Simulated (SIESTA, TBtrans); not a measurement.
# Transport through 13 atomic layers of Ge(001), Ge-terminated, between Pd(100) leads (relaxed at zero bias, lead layers held), part 2 of 2

Which level of theory is enough for the transmission of 13 atomic layers of Ge(001), Ge-terminated, between Pd(100) leads (relaxed at zero bias, lead layers held)? The current runs along the third cell vector; the first and last atoms are layers of the leads.

SIESTA 5.4.2 and TBtrans 5.4.2; PBE, numerical atomic orbitals (DZP), PseudoDojo norm-conserving files converted to PSML; other levels are named step by step (the session's first sound run).

So far, conductance (G₀): step 5 (transmission at zero bias, case PBE, DZP, periodic) 0.126. Also open channels of the lead: step 5 3.16.

In doubt: a PseudoDojo file used here is known to give poor structures and forces (steps 6, 7), which bears on pressures, cells, forces and phonons.

## (6) Self-consistent junction, 0 V, case basis SZP

This step: PBE, numerical atomic orbitals (SZP), PseudoDojo norm-conserving files converted to PSML; periodic run of the junction (SIESTA 5.4.2).

Changed here: basis SZP. A smaller basis is cheaper as a rule and a larger one more complete; the conductance shows what that is worth. The electrode was run again at this level first.

File DEV.fdf:

```
SystemLabel DEV
NumberOfAtoms 39
NumberOfSpecies 2
%block ChemicalSpeciesLabel
  1 46 Pd
  2 32 Ge
%endblock ChemicalSpeciesLabel
LatticeConstant 1.0 Ang
%block LatticeVectors
  3.940000 0.000000 0.000000
  0.000000 3.940000 0.000000
  0.000000 0.000000 45.032038
%endblock LatticeVectors
AtomicCoordinatesFormat Ang
%block AtomicCoordinatesAndAtomicSpecies
  0.000000 0.000000 0.985000 1
  1.970000 1.970000 0.985000 1
  1.970000 0.000000 2.955000 1
  0.000000 1.970000 2.955000 1
  0.000000 0.000000 4.925000 1
  1.970000 1.970000 4.925000 1
  1.970000 0.000000 6.895000 1
  0.000000 1.970000 6.895000 1
  -0.000000 0.000000 8.881697 1
  1.970000 1.970000 8.862754 1
  1.970000 -0.000000 10.831845 1
  0.000000 1.970000 10.913080 1
  0.000000 -0.000000 12.441382 2
  1.970000 -0.000000 14.131570 2
  1.970000 1.970000 15.610223 2
  0.000000 1.970000 17.114375 2
  0.000000 0.000000 18.579302 2
  1.970000 -0.000000 20.058389 2
  1.970000 1.970000 21.530488 2
  0.000000 1.970000 23.002888 2
  -0.000000 -0.000000 24.482771 2
  1.970000 0.000000 25.947324 2
  1.970000 1.970000 27.452719 2
  0.000000 1.970000 28.932474 2
  -0.000000 -0.000000 30.621206 2
  1.970000 0.000000 32.150373 1
  -0.000000 1.970000 32.231246 1
  0.000000 -0.000000 34.182123 1
  1.970000 1.970000 34.202019 1
  1.970000 0.000000 36.173227 1
  -0.000000 1.970000 36.156970 1
  0.000000 0.000000 38.137038 1
  1.970000 1.970000 38.137038 1
  1.970000 0.000000 40.107038 1
  0.000000 1.970000 40.107038 1
  0.000000 0.000000 42.077038 1
  1.970000 1.970000 42.077038 1
  1.970000 0.000000 44.047038 1
  0.000000 1.970000 44.047038 1
%endblock AtomicCoordinatesAndAtomicSpecies
XC.Functional GGA
XC.Authors PBE
PAO.BasisSize SZP
PAO.EnergyShift 0.01 Ry
PAO.SplitNorm 0.15
Mesh.Cutoff 300 Ry
ElectronicTemperature 300 K
Spin non-polarized
MaxSCFIterations 200
SCF.MustConverge true
SCF.DM.Tolerance 0.0001
SCF.H.Tolerance 0.001 eV
SCF.Mixer.Method Pulay
SCF.Mixer.Weight 0.05
SCF.Mixer.History 10
WriteMullikenPop 1
%block kgrid.MonkhorstPack
  8 0 0 0.0
  0 8 0 0.0
  0 0 2 0.0
%endblock kgrid.MonkhorstPack
%block TS.Elecs
  Left
  Right
%endblock TS.Elecs
%block TS.Elec.Left
  HS ELEC.TSHS
  DM-init bulk
  chemical-potential Left
  semi-inf-direction -A3
  electrode-position 1
  bulk true
  Eta 0.0001 eV
  Out-of-core true
  tbt.Out-of-core false
%endblock TS.Elec.Left
%block TS.Elec.Right
  HS ELEC.TSHS
  DM-init bulk
  chemical-potential Right
  semi-inf-direction +A3
  electrode-position end -1
  bulk true
  Eta 0.0001 eV
  Out-of-core true
  tbt.Out-of-core false
%endblock TS.Elec.Right
%block TS.ChemPots
  Left
  Right
%endblock TS.ChemPots
%block TS.ChemPot.Left
  mu V/2
  contour.eq
    begin
      C-Left
      T-Left
    end
%endblock TS.ChemPot.Left
%block TS.Contour.C-Left
  part circle
  from -110.0 eV + V/2 to -10 kT + V/2
  points 40
  method g-legendre
%endblock TS.Contour.C-Left
%block TS.Contour.T-Left
  part tail
  from prev to inf
  points 10
  method g-fermi
%endblock TS.Contour.T-Left
%block TS.ChemPot.Right
  mu -V/2
  contour.eq
    begin
      C-Right
      T-Right
    end
%endblock TS.ChemPot.Right
%block TS.Contour.C-Right
  part circle
  from -110.0 eV - V/2 to -10 kT - V/2
  points 40
  method g-legendre
%endblock TS.Contour.C-Right
%block TS.Contour.T-Right
  part tail
  from prev to inf
  points 10
  method g-fermi
%endblock TS.Contour.T-Right
TS.Elecs.Neglect.Principal true
TS.Contours.Eq.Pole 2.5 eV
%block TS.Contours.nEq
  neq
%endblock TS.Contours.nEq
%block TS.Contour.nEq.neq
  part line
  from -|V|/2 - 5 kT to |V|/2 + 5 kT
  delta 0.02 eV
  method mid-rule
%endblock TS.Contour.nEq.neq
Diag.ParallelOverK true
SaveElectrostaticPotential true
DM.UseSaveDM true
SolutionMethod diagon
TS.HS.Save true
```

Launch:

```console
> OMP_NUM_THREADS=1 mpirun -n 4 siesta DEV.fdf > szp.scf0.out
```

The job ended after 7.8 min (4 MPI ranks of Arm Neoverse V2, shared host; peak memory 1.5 GiB).

Numbers from this step:

| Property | Result |
| --- | --- |
| free energy | -127402.8024 eV |
| Fermi energy | -5.073 eV |
| orbitals | 520 |
| lead step | 0.01752 eV |

Counted from each run's Fermi level, the end layer's on-site energies lie 0.018 eV from those of the bulk electrode, a small step on average. The largest force on an atom between the electrode layers is 0.40 eV/Å.

## (7) T(E) at 0 V, case basis SZP

This step: PBE, numerical atomic orbitals (SZP), PseudoDojo norm-conserving files converted to PSML; Hamiltonian of the periodic cell between leads' self-energies (TBtrans 5.4.2).

File TBT.fdf:

```
TS.Voltage 0 eV
TBT.HS DEV.TSHS
%block TBT.k
  14 0 0 0.0
  0 14 0 0.0
  0 0 1 0.0
%endblock TBT.k
%block TBT.Contour.line
  from -1.02 eV to 1.02 eV
  delta 0.04 eV
  method mid-rule
%endblock TBT.Contour.line
TBT.T.Bulk true
TBT.DOS.Gf true
TBT.T.Eig 0
TBT.Elecs.Eta 0.0001 eV
%include DEV.fdf
```

Launch:

```console
> OMP_NUM_THREADS=1 mpirun -n 4 tbtrans TBT.fdf > szp.tbt0.out
```

Elapsed: 2.4 min, on 4 MPI ranks; peak memory 0.22 GiB.

Numbers from this step:

```
transmission at the Fermi level : 0.1332
open channels of the lead       : 3.078
conductance                     : 0.1198 G₀
conductance per area            : 5.98e13 S/m²
```

One spin. The transmission by energy, zero at the Fermi level:

energy (eV), transmission and a bar from the least value:
```
   -1.000      0.311 ##############################
   -0.920      0.279 ##########################
   -0.800      0.201 ##################
   -0.720      0.162 #############
   -0.600      0.147 ###########
   -0.520      0.142 ###########
   -0.440      0.134 ##########
   -0.320      0.110 #######
   -0.240      0.130 #########
   -0.160      0.108 #######
   -0.040      0.121 ########
    0.000      0.133 ##########
    0.040      0.105 #######
    0.160      0.105 #######
    0.240      0.049 
    0.320      0.047 
    0.440      0.048 
    0.520      0.068 ##
    0.600      0.072 ###
    0.720      0.087 #####
    0.760      0.110 #######
    0.800      0.102 ######
    0.920      0.134 ##########
    1.000      0.139 ###########
```

The conductance is 0.120 G0, 5.2 % under that of the case PBE, DZP, periodic. That is a thermal mean; T at the Fermi level itself gives 0.133 G0, and T(E) is not smooth near it. Per area that is a resistance of 0.0167 Ω µm².

## (8) Levels compared

This step: transmission of one junction over levels of basis, functional and code, with cost (SIESTA post-processed).

The levels are set side by side. They share one geometry, unless a row names other leads, so they differ by the settings that each row names.

Times from shared hosts. Ladder, by row:

```
             level  program  T at E_F, sum over listed spins  conductance (G0)  r.m.s. of T(E) from the first row  core-minutes, all zero-bias steps
PBE, DZP, periodic  TBtrans                           0.1314            0.1264                                  0                                103
         basis SZP  TBtrans                           0.1332            0.1198                            0.01424                              41.75
```

1e-10 stands for smaller values and for energies where a level's lead has no channel. Transmission against energy, zero at the Fermi level:

```csv
energy (eV),"PBE, DZP, periodic",basis SZP
-1.000,0.362,0.311
-0.920,0.298,0.279
-0.880,0.247,0.245
-0.800,0.218,0.201
-0.720,0.173,0.162
-0.640,0.158,0.152
-0.600,0.151,0.147
-0.520,0.140,0.142
-0.480,0.150,0.125
-0.440,0.143,0.134
-0.360,0.112,0.112
-0.320,0.120,0.110
-0.240,0.133,0.130
-0.160,0.118,0.108
-0.120,0.131,0.116
-0.040,0.132,0.121
0.000,0.131,0.133
0.040,0.116,0.105
0.120,0.127,0.102
0.160,0.110,0.105
0.240,0.0519,0.0485
0.320,0.0481,0.0468
0.360,0.0479,0.0458
0.440,0.0527,0.0483
0.520,0.0816,0.0681
0.600,0.0892,0.0725
0.640,0.0853,0.0699
0.720,0.0995,0.0871
0.800,0.130,0.102
0.840,0.146,0.112
0.880,0.130,0.128
0.920,0.136,0.134
1.000,0.161,0.139
```

## (9) Results

```json
{"conductance, PBE, DZP, periodic": "0.126 G₀", "conductance, basis SZP": "0.120 G₀", "largest force component left on a free atom in the relaxation shown, at its settings": "0.0637 eV/Å"}
```

In words: The conductance is 0.126 G0 by PBE, DZP, periodic and spans 0.120 (basis SZP) to 0.126 G0 (PBE, DZP, periodic) over the 2 levels of the ladder counted here; side tests aren't counted. So the choice hardly matters here. In the case PBE, DZP, periodic the junction passes 4.0 % of what the lead's channels allow. Among rungs that give a conductance the cost spans 42 to 103 core-minutes on shared hosts, where costs within about 30 % count as alike and the number of cycles enters too; among the ladder's rungs the cheapest within 10 % of the conductance by PBE, DZP, periodic is basis SZP, a match at the Fermi level that need not hold over the whole curve. In the case basis SZP T(E) doesn't run one way near the Fermi level; it lies from 0.10 to 0.13 within 0.08 eV. The transverse mesh and the energy step were not refined, so the conductance is not shown to be converged. The join to the bulk electrodes is poor in 1 of the transmission runs shown, as the density of states beside them shows, so differences of a few per cent between cases aren't significant. The barrier is strained to the lead's lattice, with one termination and registry; semilocal functionals give it too small a gap. Of the session's 8 records, 1 is not shown: repeated electrode runs and relaxations, cycles of the same form as earlier ones, some side tests of settings, or summaries that rest on unsound runs.

[Logs are printed without paths, hosts, clocks, repeated set-up lines and the standing remarks that a program may print on its own settings, such as how far it seeks lower states.]

[Hosts, paths, dates, database ids (printed as entryN), source tags and the programs' standing remarks are cut or masked in the printed files.]
